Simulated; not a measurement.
# Metal on semiconductor: SiC/Zr

Wanted: barrier heights, local density of states and T(E) for SiC/Zr. The semiconductor is SiC zinc blende(111), undoped, with its far face capped by hydrogen, and the metal is Zr hcp(0001), with SiC wurtzite(0001) between them (whole bilayers). After relaxation the nearest pair at the metal is Zr–Si at 2.82 Å, at a slant. The common net has a side of 3.097 Å, which strains the semiconductor by +0.0 %, the layer between by +0.2 % and the metal by -4.1 %, against typed lattice constants near PBE's. The first steps treat the bulk crystals alone.

Main program and level: unnamed code; PBE DFT, plane waves, PAW files, in the first sound run; inputs show where later runs differ.

## 1. Starting point

Symmetry: F-43m, No. 216, cubic system. The conventional cell has a = 4.380 Å, b = 4.380 Å, c = 4.380 Å, α = 90.00°, β = 90.00°, γ = 90.00°. Nearest to Si lie 4 C at 1.90 Å. Nearest to C lie 4 Si at 1.90 Å. Farther neighbours are not listed.

As a file:

```cif
data_structure
_symmetry_space_group_name_H-M 'P 1'
_symmetry_Int_Tables_number 1
_cell_length_a 3.0970
_cell_length_b 3.0970
_cell_length_c 7.5866
_cell_angle_alpha 90.000
_cell_angle_beta 90.000
_cell_angle_gamma 120.000
_cell_volume 63.02
loop_
_atom_site_label
_atom_site_type_symbol
_atom_site_fract_x
_atom_site_fract_y
_atom_site_fract_z
_atom_site_occupancy
Si1 Si 0.00000 0.00000 0.00000 1
C2 C 0.00000 0.00000 0.25000 1
Si3 Si 0.33333 0.66667 0.33333 1
C4 C 0.33333 0.66667 0.58333 1
Si5 Si 0.66667 0.33333 0.66667 1
C6 C 0.66667 0.33333 0.91667 1
```

## 2. Layer spacing of the electrode, 6 atoms, electrode SiC zinc blende(111)

The electrode is held to the junction's net and relaxed along the normal; its spacing is used for the ideal lead layers.

File input.yaml:

```yaml
crystal:
  lattice:
    - [3.097, 0.0, 0.0]
    - [-1.5485, 2.6820806755, 0.0]
    - [0.0, 0.0, 7.5866014998]
  atoms:
    - { symbol: Si, position: [0.0, 0.0, 0.0] }
    - { symbol: C, position: [0.0, 0.0, 0.25] }
    - { symbol: Si, position: [0.3333333333, 0.6666666667, 0.3333333333] }
    - { symbol: C, position: [0.3333333333, 0.6666666667, 0.5833333333] }
    - { symbol: Si, position: [0.6666666667, 0.3333333333, 0.6666666667] }
    - { symbol: C, position: [0.6666666667, 0.3333333333, 0.9166666667] }
kpoints:
  mp_grid: { grid: [12, 12, 4] }
scf:
  occupations: { method: fermi_dirac, width: 0.1 }
  max_iter: 150
hamiltonian:
  xc: pbe
relax:
  f_tol: 0.01
  max_steps: 40
  cell: { fix: [a, b, angles] }
```

Launch:

```
$ dft run input.yaml --threads 4 --pin off --max-ram 10240MiB --backend cpu --events-out ev --progress --plain --runs-dir out
```

Numbers of over 12 decimals in the logs are rounded to 6 here.

The log of the run:

```text
Engine: dft, aarch64-unknown-linux-gnu
Pseudopotentials: kind: paw
Pseudopotential: Si, paw, valence charge 4, recommended cutoff 420 eV (normal), Si.paw
Pseudopotential: C, paw, valence charge 4, recommended cutoff 420 eV (normal), C.paw
Functional definition: PBE
  parameter kappa = 0.804
  parameter beta = 0.066725
  exchange = pbe_x(kappa = kappa, mu = beta*pi^2/3)
  correlation = pbe_c(beta = beta)
Crystal: 6 atoms, lattice volume = 63.017 Å³
Basis set: ecut = 420 eV, 1225 PW (Γ), exchange–correlation on 48×48×108 points (8 copies of the dense FFT grid, shifted against one another)
Bands: 18, of which v1, the nominal top of the filled ones, is band 12 counted from 1 (11 counted from 0)
Symmetry: 18 space group operations
Space group: R3m (ITA 160), of the structure as read, at distance tolerance 4.0e-5 Å
k-points: 69 of 576 (time reversal used)
Non-local potential: Si, projectors of the file, l = 0: 2, l = 1: 2, l = 2: 2
Non-local potential: C, projectors of the file, l = 0: 2, l = 1: 2, l = 2: 1
PAW form: soft (Blöchl's): semilocal exchange-correlation on the pseudo side does not see the compensation charge
PAW one-centre angular grid: Si, 110 points (default); XC on 64 Gauss nodes
PAW one-centre angular grid: C, 110 points (default); XC on 64 Gauss nodes
Initial density: superposition of atomic densities (neutral atoms: chi_scale 0, normalization atom), corrected by the library's trained network
Initial wavefunctions: pseudopotential atomic-orbital guess
Functional: x = pbe(κ = 0.804, μ = 0.219515), c = pbe(β = 0.066725)
SCF iter   1: F=—  HF=-2661.480583 eV  |F-HF|=—  |Δ(HF+E_count)|=         —  Δρ=2.38e-3  dr2=3.80e-3  ethr=1.77e-3  ⟨swp⟩=5.7  Hψ=7146  notcnv=0
preconditioner: auto → none  [insulator: Δε(μ)=1.348 eV  Ē_g=11.854 eV  σ=0.100 eV  W_gap=1.00  n_scr=4 (ndim 8)  ℏωp=22.9 eV  f_vac=0.000  D(μ)=0.00/eV (n_scr^D=0)  ε∞_Penn≈4.7]
SCF iter   2: F=—  HF=-2661.480514 eV  |F-HF|=—  |Δ(HF+E_count)|=   6.86e-5  Δρ=5.54e-4  dr2=5.85e-5  ethr=1.58e-5  ⟨swp⟩=2.3  Hψ=2590  notcnv=0
SCF iter   3: F=—  HF=-2661.480679 eV  |F-HF|=—  |Δ(HF+E_count)|=   1.65e-4  Δρ=2.58e-4  dr2=1.20e-5  ethr=2.44e-7  ⟨swp⟩=2.8  Hψ=1980  notcnv=0
iter 4 did not close the SCF: its close was put off for the readings that it lacked (scf_convergence_deferred on its scf_iter line)
SCF iter   4: F=-2661.480725 eV  HF=-2661.480725 eV  |F-HF|=1.88e-7  |Δ(HF+E_count)|=   4.61e-5  Δρ=1.36e-5  dr2=5.17e-8  ethr=5.01e-8  ⟨swp⟩=2.0  Hψ=1946  notcnv=0
iter 5 did not close the SCF: its close was put off for the readings that it lacked (scf_convergence_deferred on its scf_iter line)
SCF iter   5: F=-2661.480725 eV  HF=-2661.480725 eV  |F-HF|=7.41e-10  |Δ(HF+E_count)|=   2.12e-7  Δρ=1.49e-6  dr2=9.24e-10  ethr=2.16e-10  ⟨swp⟩=2.0  Hψ=1968  notcnv=0
SCF iter   6: F=-2661.480725 eV  HF=-2661.480725 eV  |F-HF|=3.09e-11  |Δ(HF+E_count)|=  8.72e-10  Δρ=2.40e-7  dr2=2.16e-11  ethr=3.85e-12  ⟨swp⟩=1.4  Hψ=3467  notcnv=0
SCF 1 converged in 6 iterations: F = -2661.480725 eV  dr2 = 2.16e-11
  greatest PAW one-centre occupation: 0.643 electrons in one spin orbital (limit 2), on the C atom at site 5 (counted from 0), in its partial waves of l = 0
relax step   1: F+E_penalty+E_count = -2661.48072521 eV  Δ(F+E_penalty+E_count) = +0.000e0 eV  max|allowed force component| = 6.019e-4 eV/Å  Δτ_max = 0.0000 Å  P = -0.028 GPa  Ω = 63.017 Å³  fix = [a, b, alpha, beta, gamma]  reactions: a -0.015, b -0.015 GPa  (6 SCF iters, dr2 threshold 1.00e-7 eV, accepted)
Crystal: 6 atoms, lattice volume = 63.013 Å³
Initial density: handed on by an earlier stage of this run
Initial wavefunctions: those handed on with the density
iter 1 solved again at ethr=1.37e-9 eV; its pass at ethr=3.10e-3 eV (dr2=3.29e-7 eV) is discarded
SCF iter   1: F=—  HF=-2661.480711 eV  |F-HF|=—  |Δ(HF+E_count)|=         —  Δρ=2.20e-5  dr2=3.34e-7  ethr=1.37e-9  ⟨swp⟩=2.7  Hψ=6870  notcnv=0
preconditioner: auto → none  [insulator: Δε(μ)=1.373 eV  Ē_g=11.864 eV  σ=0.100 eV  W_gap=1.00  n_scr=4 (ndim 8)  ℏωp=22.9 eV  f_vac=0.000  D(μ)=0.00/eV (n_scr^D=0)  ε∞_Penn≈4.7]
SCF iter   2: F=—  HF=-2661.480735 eV  |F-HF|=—  |Δ(HF+E_count)|=   2.39e-5  Δρ=5.92e-6  dr2=1.72e-8  ethr=1.37e-9  ⟨swp⟩=2.0  Hψ=2070  notcnv=0
iter 3 did not close the SCF: its close was put off for the readings that it lacked (scf_convergence_deferred on its scf_iter line)
SCF iter   3: F=-2661.480735 eV  HF=-2661.480735 eV  |F-HF|=8.64e-11  |Δ(HF+E_count)|=   4.45e-9  Δρ=1.91e-6  dr2=1.30e-9  ethr=7.19e-11  ⟨swp⟩=2.1  Hψ=2054  notcnv=0
iter 4 did not close the SCF: its close was put off for the readings that it lacked (scf_convergence_deferred on its scf_iter line)
SCF iter   4: F=-2661.480735 eV  HF=-2661.480735 eV  |F-HF|=1.64e-11  |Δ(HF+E_count)|=  2.50e-11  Δρ=3.09e-7  dr2=2.37e-11  ethr=5.40e-12  ⟨swp⟩=2.0  Hψ=2072  notcnv=0
iter 5 did not close the SCF: its close was put off for the readings that it lacked (scf_convergence_deferred on its scf_iter line)
SCF iter   5: F=-2661.480735 eV  HF=-2661.480735 eV  |F-HF|=9.09e-13  |Δ(HF+E_count)|=  1.86e-11  Δρ=2.91e-8  dr2=3.26e-13  ethr=1.00e-12  ⟨swp⟩=1.0  Hψ=1242  notcnv=0
iter 6 did not close the SCF: its close was put off for the readings that it lacked (scf_convergence_deferred on its scf_iter line)
SCF iter   6: F=-2661.480735 eV  HF=-2661.480735 eV  |F-HF|=4.55e-13  |Δ(HF+E_count)|=  4.55e-13  Δρ=5.73e-9  dr2=1.10e-14  ethr=1.00e-12  ⟨swp⟩=1.0  Hψ=1242  notcnv=0
SCF iter   7: F=-2661.480735 eV  HF=-2661.480735 eV  |F-HF|=0.00e0  |Δ(HF+E_count)|=  1.36e-12  Δρ=1.24e-9  dr2=7.56e-16  ethr=1.00e-12  ⟨swp⟩=1.0  Hψ=2760  notcnv=0
SCF 2 converged in 7 iterations: F = -2661.480735 eV  dr2 = 7.56e-16
relax step   2: F+E_penalty+E_count = -2661.48073472 eV  Δ(F+E_penalty+E_count) = -9.504e-6 eV  max|allowed force component| = 1.022e-3 eV/Å  Δτ_max = 0.0000 Å  P = -0.011 GPa  Ω = 63.013 Å³  energy of the carried Pulay correction = +8.637e-6 eV  fix = [a, b, alpha, beta, gamma]  reactions: a -0.010, b -0.010 GPa  (7 SCF iters, dr2 threshold 7.10e-9 eV, accepted)
Initial wavefunctions: pseudopotential atomic-orbital guess (no wavefunctions were taken with the density)
iter 1 solved again at ethr=7.88e-8 eV; its pass at ethr=3.10e-3 eV (dr2=1.89e-5 eV) is discarded
SCF iter   1: F=—  HF=-2661.480711 eV  |F-HF|=—  |Δ(HF+E_count)|=         —  Δρ=4.10e-6  dr2=4.73e-9  ethr=7.88e-8  ⟨swp⟩=3.0  Hψ=10492  notcnv=0
eigensolver tolerance schedule: the retry pair's looser diagonalisation over-reported the residual by 3996.91 of it (diagonalisation noise at 0.11 of the residual, at the tolerance the schedule requests for it); recorded, not acted on — ethr = c·dr2/N_el stays at c = 1.0e-1
SCF iter   2: F=—  HF=-2661.480735 eV  |F-HF|=—  |Δ(HF+E_count)|=   2.40e-5  Δρ=2.24e-6  dr2=1.79e-9  ethr=1.97e-11  ⟨swp⟩=3.0  Hψ=2815  notcnv=0
SCF iter   3: F=—  HF=-2661.480735 eV  |F-HF|=—  |Δ(HF+E_count)|=  2.13e-10  Δρ=1.44e-6  dr2=6.54e-10  ethr=7.44e-12  ⟨swp⟩=1.0  Hψ=1242  notcnv=0
SCF iter   4: F=—  HF=-2661.480735 eV  |F-HF|=—  |Δ(HF+E_count)|=  4.27e-11  Δρ=9.20e-7  dr2=2.44e-10  ethr=2.73e-12  ⟨swp⟩=1.0  Hψ=1242  notcnv=0
SCF iter   5: F=—  HF=-2661.480735 eV  |F-HF|=—  |Δ(HF+E_count)|=  1.82e-12  Δρ=7.00e-7  dr2=1.37e-10  ethr=1.02e-12  ⟨swp⟩=1.0  Hψ=1242  notcnv=0
SCF iter   6: F=—  HF=-2661.480735 eV  |F-HF|=—  |Δ(HF+E_count)|=  9.09e-13  Δρ=5.39e-7  dr2=8.16e-11  ethr=1.00e-12  ⟨swp⟩=1.0  Hψ=1242  notcnv=0
iter 7 did not close the SCF: its close was put off for the readings that it lacked (scf_convergence_deferred on its scf_iter line)
SCF iter   7: F=-2661.480735 eV  HF=-2661.480735 eV  |F-HF|=1.82e-12  |Δ(HF+E_count)|=  9.09e-13  Δρ=2.86e-7  dr2=2.31e-11  ethr=1.00e-12  ⟨swp⟩=1.0  Hψ=1242  notcnv=0
iter 8 did not close the SCF: its close was put off for the readings that it lacked (scf_convergence_deferred on its scf_iter line)
SCF iter   8: F=-2661.480735 eV  HF=-2661.480735 eV  |F-HF|=4.55e-13  |Δ(HF+E_count)|=  9.09e-13  Δρ=1.04e-7  dr2=3.04e-12  ethr=1.00e-12  ⟨swp⟩=1.0  Hψ=1242  notcnv=0
iter 9 did not close the SCF: its close was put off for the readings that it lacked (scf_convergence_deferred on its scf_iter line)
SCF iter   9: F=-2661.480735 eV  HF=-2661.480735 eV  |F-HF|=4.55e-13  |Δ(HF+E_count)|=  9.09e-13  Δρ=3.64e-8  dr2=3.63e-13  ethr=1.00e-12  ⟨swp⟩=1.0  Hψ=1242  notcnv=0
iter 10 did not close the SCF: its close was put off for the readings that it lacked (scf_convergence_deferred on its scf_iter line)
SCF iter  10: F=-2661.480735 eV  HF=-2661.480735 eV  |F-HF|=1.36e-12  |Δ(HF+E_count)|=  4.55e-13  Δρ=3.81e-10  dr2=8.67e-17  ethr=1.00e-12  ⟨swp⟩=1.0  Hψ=1242  notcnv=0
SCF iter  11: F=-2661.480735 eV  HF=-2661.480735 eV  |F-HF|=9.09e-13  |Δ(HF+E_count)|=  9.09e-13  Δρ=4.02e-10  dr2=8.26e-17  ethr=1.00e-12  ⟨swp⟩=1.0  Hψ=2766  notcnv=0
SCF 3 converged in 11 iterations: F = -2661.480735 eV  dr2 = 8.26e-17
relax step   3: F+E_penalty+E_count = -2661.48073472 eV  Δ(F+E_penalty+E_count) = +2.274e-12 eV  max|allowed force component| = 1.022e-3 eV/Å  Δτ_max = 0.0000 Å  P = -0.012 GPa  Ω = 63.013 Å³  fix = [a, b, alpha, beta, gamma]  reactions: a -0.011, b -0.011 GPa  stress off target by 1.37e-2 GPa on what of the cell is left free  SCF on the basis re-selected at this cell (its energy is not comparable with the rows above)  (11 SCF iters)
basis re-selected at this cell: Δ(F+E_penalty+E_count) = +2.274e-12 eV, ΔP = -0.000 GPa vs the last step (what re-selecting the basis moved, of the pressure what is left beyond the Pulay correction that the steps carried, after the strain that the cell walked since its last selection, with what the two solves' SCF thresholds leave and, on support functions, any second-order correction that the steps lacked; it is no  [...]
SCF converged after 11 iterations
Free energy (F): -2661.480735 eV
Harris-Foulkes:  -2661.480735 eV  (|F-HF|=9.09e-13)
Internal energy: -2661.480680 eV  (E = F + TS)
E sigma→0 (E₀):  -2661.480708 eV
Entropy (-TS):   -0.000054 eV (-0.009 meV/atom)
Fermi energy:    10.071551 eV
--- Per-component energies (eV) ---
  E_band       = 82.509951
  E_kinetic    = 404.742827
  E_local      = -315.956988  (includes V_loc(G=0)·N_el)
  E_nonlocal   = 154.990211
  E_hartree    = 96.611039
  E_xc         = -315.708293
  E_vxc        = -327.066085  (∫ρ·V_xc dr)
  E_paw        = -1836.062422  (= ΣΔE_a)
  E_vpaw       = -27.422126  (= ΣTr[D̂ρ^β])
  E_aug_tail   = 0.000034  (compensation charges beyond the density's cutoff)
  E_ewald      = -850.097088
  E_smearing   = -0.000054  (= −TS)
  E_closure    = 0.000000  (closes the sum)
  Σ components = -2661.480735   (vs F -2661.480735, Δ=0.00e0)
--- Forces (eV/Å), atoms counted from 1 ---
  atom   1  Si    -0.00000000     0.00000000     0.00102225
  atom   2  C      0.00000000    -0.00000000    -0.00102214
  atom   3  Si    -0.00000000     0.00000000     0.00102225
  atom   4  C      0.00000000    -0.00000000    -0.00102214
  atom   5  Si    -0.00000000     0.00000000     0.00102225
  atom   6  C      0.00000000    -0.00000000    -0.00102214
  max |Σ_I F_I| component: 3.54e-7 eV/Å
--- Stress (GPa, compression-positive) ---
       -0.010601       0.000000      -0.000000
        0.000000      -0.010601      -0.000000
       -0.000000      -0.000000      -0.013740
  P = ⅓ Tr σ = -0.0116 GPa (-0.116 kbar)
--- Relaxed structure (2 steps of the walk, 2 accepted, 1 SCFs on fresh bases) ---
  F+E_penalty+E_count = -2661.48073472 eV   max|allowed force component| = 1.022e-3 eV/Å   (the final SCF, on the basis selected at the relaxed cell)
  cell:  # Å, volume = 63.0125 Å³
    - [3.097000, 0, 0]
    - [-1.548500, 2.682081, 0]
    - [0, 0, 7.586017]
  atoms:
    - { symbol: Si, position: [0, 0, -3.873759538431512e-6] }
    - { symbol: C, position: [0, 0, 0.250004] }
    - { symbol: Si, position: [0.333333, 0.666667, 0.333329] }
    - { symbol: C, position: [0.333333, 0.666667, 0.583337] }
    - { symbol: Si, position: [0.666667, 0.333333, 0.666663] }
    - { symbol: C, position: [0.666667, 0.333333, 0.916671] }
```

Run time: 5 s. Hardware: 4 threads of Arm Neoverse V2, shared host; peak memory 0.42 GiB; 19 s of CPU time.

Little changed from the start: no atom moved by 0.005 Å and no cell edge by 0.1 %.

This step gave:

```yaml
free_energy: -2661.4807 eV
fermi_energy: 10.07 eV
pressure: -0.01165 GPa
```

## 3. Layer spacing of the electrode, 2 atoms, electrode Zr hcp(0001)

System of this step: Zr. It takes space group P6_3/mmc (No. 194, hexagonal). The conventional cell has a = 3.097 Å, b = 3.097 Å, c = 5.319 Å, α = 90.00°, β = 90.00°, γ = 120.00°. Zr has 12 Zr at 3.10 to 3.20 Å nearest.

The electrode is held to the junction's net and relaxed along the normal; its spacing is used for the ideal lead layers.

input.yaml, the sections that differ from step 2:

```yaml
crystal:
  lattice:
    - [3.097, 0.0, 0.0]
    - [-1.5485, 2.6820806755, 0.0]
    - [0.0, 0.0, 5.3190176471]
  atoms:
    - { symbol: Zr, position: [0.0, 0.0, 0.0] }
    - { symbol: Zr, position: [0.3333333333, 0.6666666667, 0.5] }
kpoints:
  mp_grid: { grid: [12, 12, 6] }
# scf, hamiltonian, relax: as in step 2
```

The log of the run:

```text
[...]
Crystal: 2 atoms, lattice volume = 44.182 Å³
Basis set: ecut = 420 eV, 881 PW (Γ), exchange–correlation on 48×48×72 points (8 copies of the dense FFT grid, shifted against one another)
Bands: 16, of which v1, the nominal top of the filled ones, is band 12 counted from 1 (11 counted from 0)
Symmetry: 24 space group operations
[...]
k-points: 76 of 864
[...]
SCF iter   1: F=—  HF=-8367.625703 eV  |F-HF|=—  |Δ(HF+E_count)|=         —  Δρ=2.59e-3  dr2=1.09e-3  ethr=1.77e-3  ⟨swp⟩=4.8  Hψ=5168  notcnv=0
[...]
SCF iter   6: F=-8367.625460 eV  HF=-8367.625460 eV  |F-HF|=1.67e-9  |Δ(HF+E_count)|=   1.64e-9  Δρ=3.84e-6  dr2=3.69e-9  ethr=2.45e-10  ⟨swp⟩=2.0  Hψ=4065  notcnv=0
SCF 1 converged in 6 iterations: F = -8367.625460 eV  dr2 = 3.69e-9
[...]
relax step   1: F+E_penalty+E_count = -8367.62546027 eV  Δ(F+E_penalty+E_count) = +0.000e0 eV  max|allowed force component| = 7.401e-17 eV/Å  Δτ_max = 0.0000 Å  P = +5.428 GPa  Ω = 44.182 Å³  fix = [a, b, alpha, beta, gamma]  reactions: a +7.084, b +7.084 GPa  (6 SCF iters, dr2 threshold 1.00e-7 eV, accepted)
Crystal: 2 atoms, lattice volume = 45.075 Å³
Basis set: ecut = 420 eV, 895 PW (Γ), exchange–correlation on 48×48×72 points (8 copies of the dense FFT grid, shifted against one another)
[...]
SCF iter   5: F=-8367.628875 eV  HF=-8367.628875 eV  |F-HF|=9.42e-10  |Δ(HF+E_count)|=   2.92e-8  Δρ=2.54e-6  dr2=1.62e-9  ethr=2.51e-10  ⟨swp⟩=2.0  Hψ=3706  notcnv=0
SCF 2 converged in 5 iterations: F = -8367.628875 eV  dr2 = 1.62e-9
relax step   2: F+E_penalty+E_count = -8367.62887530 eV  Δ(F+E_penalty+E_count) = -3.415e-3 eV  max|allowed force component| = 7.170e-17 eV/Å  Δτ_max = 0.0000 Å  P = +3.225 GPa  Ω = 45.075 Å³  energy of the carried Pulay correction = -1.094e-4 eV  fix = [a, b, alpha, beta, gamma]  reactions: a +5.225, b +5.225 GPa  (5 SCF iters, dr2 threshold 2.00e-7 eV, accepted)
Crystal: 2 atoms, lattice volume = 44.836 Å³
[...]
SCF iter   4: F=-8367.629519 eV  HF=-8367.629519 eV  |F-HF|=3.60e-9  |Δ(HF+E_count)|=   3.89e-8  Δρ=5.79e-6  dr2=6.10e-9  ethr=8.33e-10  ⟨swp⟩=3.7  Hψ=3626  notcnv=0
SCF 3 converged in 4 iterations: F = -8367.629519 eV  dr2 = 6.10e-9
relax step   3: F+E_penalty+E_count = -8367.62951922 eV  Δ(F+E_penalty+E_count) = -6.439e-4 eV  max|allowed force component| = 5.089e-17 eV/Å  Δτ_max = 0.0000 Å  P = +3.792 GPa  Ω = 44.836 Å³  energy of the carried Pulay correction = -8.034e-5 eV  fix = [a, b, alpha, beta, gamma]  reactions: a +5.711, b +5.711 GPa  (4 SCF iters, dr2 threshold 2.00e-7 eV, accepted)
Basis set: ecut = 420 eV, 895 PW (Γ), exchange–correlation on 48×48×80 points (8 copies of the dense FFT grid, shifted against one another)
[...]
SCF iter   4: F=-8367.629605 eV  HF=-8367.629605 eV  |F-HF|=7.28e-12  |Δ(HF+E_count)|=  3.27e-11  Δρ=2.15e-7  dr2=1.05e-11  ethr=1.00e-12  ⟨swp⟩=5.0  Hψ=5390  notcnv=0
SCF 4 converged in 4 iterations: F = -8367.629605 eV  dr2 = 1.05e-11
relax step   4: F+E_penalty+E_count = -8367.62960457 eV  Δ(F+E_penalty+E_count) = -8.536e-5 eV  max|allowed force component| = 5.089e-17 eV/Å  Δτ_max = 0.0000 Å  P = +3.793 GPa  Ω = 44.836 Å³  fix = [a, b, alpha, beta, gamma]  reactions: a +5.711, b +5.711 GPa  stress off target by 4.44e-2 GPa on what of the cell is left free  SCF on the basis re-selected at this cell (its energy is not comparable with the rows above)  (4 SCF iters)
basis re-selected at this cell: Δ(F+E_penalty+E_count) = -8.536e-5 eV, ΔP = +0.001 GPa vs the last step (what re-selecting the basis moved, of the pressure what is left beyond the Pulay correction that the steps carried, after the strain that the cell walked since its last selection, with what the two solves' SCF thresholds leave and, on support functions, any second-order correction that the steps lacked; it is no measure of the basis error at this ecutwfc). The dense FFT grid was sized anew with the basis: this SCF ran on 24×24×40 points, the steps before it on 24×24×36, so part of this shift can come from that change (see relax.cell in the input reference). [rest of the remark cut]
SCF converged after 4 iterations
Free energy (F): -8367.629605 eV
[...]
Internal energy: -8367.549523 eV  (E = F + TS)
E sigma→0 (E₀):  -8367.589564 eV
Entropy (-TS):   -0.080081 eV (-40.041 meV/atom)
Fermi energy:    14.552753 eV
[...]
--- Stress (GPa, compression-positive) ---
        5.711425      -0.000000      -0.000000
       -0.000000       5.711425       0.000000
       -0.000000       0.000000      -0.044413
  P = ⅓ Tr σ = 3.7928 GPa (37.928 kbar)
--- Relaxed structure (3 steps of the walk, 3 accepted, 1 SCFs on fresh bases) ---
[...]
cell:  # Å, volume = 44.8362 Å³
    - [3.097000, 0, 0]
    - [-1.548500, 2.682081, 0]
    - [0, 0, 5.397792]
  atoms:
    - { symbol: Zr, position: [9.25185853962003e-18, -5.08852219630634e-17, 0] }
    - { symbol: Zr, position: [0.333333, 0.666667, 0.500000] }
```

It took 2.2 s on 4 threads; peak memory 0.36 GiB; 8 s of CPU time.

Step by step:

```csv
step,energy less that of the first step (eV),largest force component (eV/Å),pressure (GPa),volume (Å³)
1,0.0000,0.0000,5.43,44.18
2,-0.0034,0.0000,3.23,45.08
3,-0.0041,0.0000,3.79,44.84
4*,-0.0041,0.0000,3.79,44.84
```

Relaxation steps marked * repeat the geometry before them on a plane-wave basis chosen anew for their cell, so energy and pressure can jump there.

The run keeps the 24 symmetry operations that it works with, so distortions that break them were not tested.

```csv
"conventional cell, symmetrised",before,after,change
a (Å),3.097,3.097,-0.0 %
b (Å),3.097,3.097,-0.0 %
c (Å),5.319,5.398,+1.5 %
volume (Å³/atom),22.09,22.42,+1.5 %
```

The relaxed structure:

```cif
data_structure
_symmetry_space_group_name_H-M 'P 1'
_symmetry_Int_Tables_number 1
_cell_length_a 3.0970
_cell_length_b 3.0970
_cell_length_c 5.3978
_cell_angle_alpha 90.000
_cell_angle_beta 90.000
_cell_angle_gamma 120.000
_cell_volume 44.84
loop_
_atom_site_label
_atom_site_type_symbol
_atom_site_fract_x
_atom_site_fract_y
_atom_site_fract_z
_atom_site_occupancy
Zr1 Zr 0.00000 0.00000 0.00000 1
Zr2 Zr 0.33333 0.66667 0.50000 1
```

This step gave:

```
free energy  : -8367.6296 eV
Fermi energy : 14.55 eV
pressure     : 3.793 GPa
```

The cell grew by 1.5 % in volume.

(Continued in part 2 of 5.)

[Logs are printed without paths, hosts, clocks, repeated set-up lines and the standing remarks that a program may print on its own settings, such as how far it seeks lower states.]

[Hosts, paths, dates, database ids (printed as entryN), source tags and the programs' standing remarks are cut or masked in the printed files.]
